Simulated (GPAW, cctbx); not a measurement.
# Reading charge transfer from structure factors

Na5Y, P6/mmm (no. 191), a = 6.6160 Å, b = 6.6160 Å, c = 5.5544 Å, α = 90.00°, β = 90.00°, γ = 120.00°.

| atom | mult. | x | y | z |
| --- | --- | --- | --- | --- |
| Y1 | 1 | 0 | 0 | 0 |
| Na1 | 2 | 2/3 | 1/3 | 0 |
| Na2 | 3 | 0 | 1/2 | 1/2 |

The start was made by putting kin elements into a known structure type; the compound need not exist, or be stable, in this form.

Absolute values of the static structure factors of the conventional cell from DFT (PBE, GPAW) against free spherical atoms, in electrons:

```csv
hkl,d (Å),free atoms,crystal
100,5.730,16.13,16.02
001,5.554,26.00,26.02
101,3.988,34.12,33.97
110,3.308,41.85,41.65
200,2.865,49.10,48.97
111,2.842,57.65,57.49
002,2.777,74.47,74.36
201,2.546,2.65,2.57
102,2.499,14.01,14.11
210,2.166,13.57,13.59
```

**Question.** Which way does charge move, and which reflections show it best?

Project each element's phase sum on the total phase. |F| rises if density moves to atoms that scatter in phase and falls if it moves to atoms that scatter against it; the rule is for low angles, since changes of shape take over beyond. Where all elements are in phase the terms compete, and the compactness of the donor's and the acceptor's density matters too.

| hkl | Y in phase | Na in phase | change (e) | (%) |
| --- | --- | --- | --- | --- |
| 100 | +1.0 | -2.0 | -0.11 | -0.7 |
| 001 | +1.0 | -1.0 | +0.02 | +0.1 |
| 101 | +1.0 | 0.0 | -0.14 | -0.4 |
| 110 | +1.0 | +1.0 | -0.20 | -0.5 |
| 200 | +1.0 | +2.0 | -0.14 | -0.3 |
| 111 | +1.0 | +3.0 | -0.16 | -0.3 |
| 002 | +1.0 | +5.0 | -0.11 | -0.1 |
| 201 | -1.0 | +4.0 | -0.08 | -3.0 |

Low-angle reflections that set elements apart and change by more than 0.05 e: 100, 101, 110 and 201 (001 hardly moves and tells little). The signs fit a gain of density on Na and a loss on Y, apart from 201. The best witness is 100, -0.7 %, where Na enters with -2.0. The real-space density agrees: Voronoi charges Y +0.18, Na -0.04 e. The shortest bond, Na–Na, has Δρ = 0.00 e/Å³ at its midpoint.

Run times and hardware (Na5Y), on shared hosts:

| program | run | level | atoms | k-mesh | cutoff | hardware | wall time |
| --- | --- | --- | --- | --- | --- | --- | --- |
| GPAW | relaxation | PBE | 6 | 4×4×4 | 570 eV | 4 MPI ranks of Arm Neoverse V1 | 37 s |
| GPAW | SCF and density | PBE | 6 | 4×4×4 | 450 eV | 4 MPI ranks of Arm Neoverse V1 | 16 s |
| cctbx | structure factors | – | – | – | – | 1 thread of Arm Neoverse V1 | 0.29 s |

Each time is that of one step. Some steps read the files of earlier runs, which need not all be listed here.

[Outputs are excerpts: Python notices, other lines and further rows are left out; steps that failed or that the build refused (PBEsol, TPSS) are not shown.]

[Logs are printed without paths, hosts, clocks, repeated set-up lines and the standing remarks that a program may print on its own settings, such as how far it seeks lower states.]
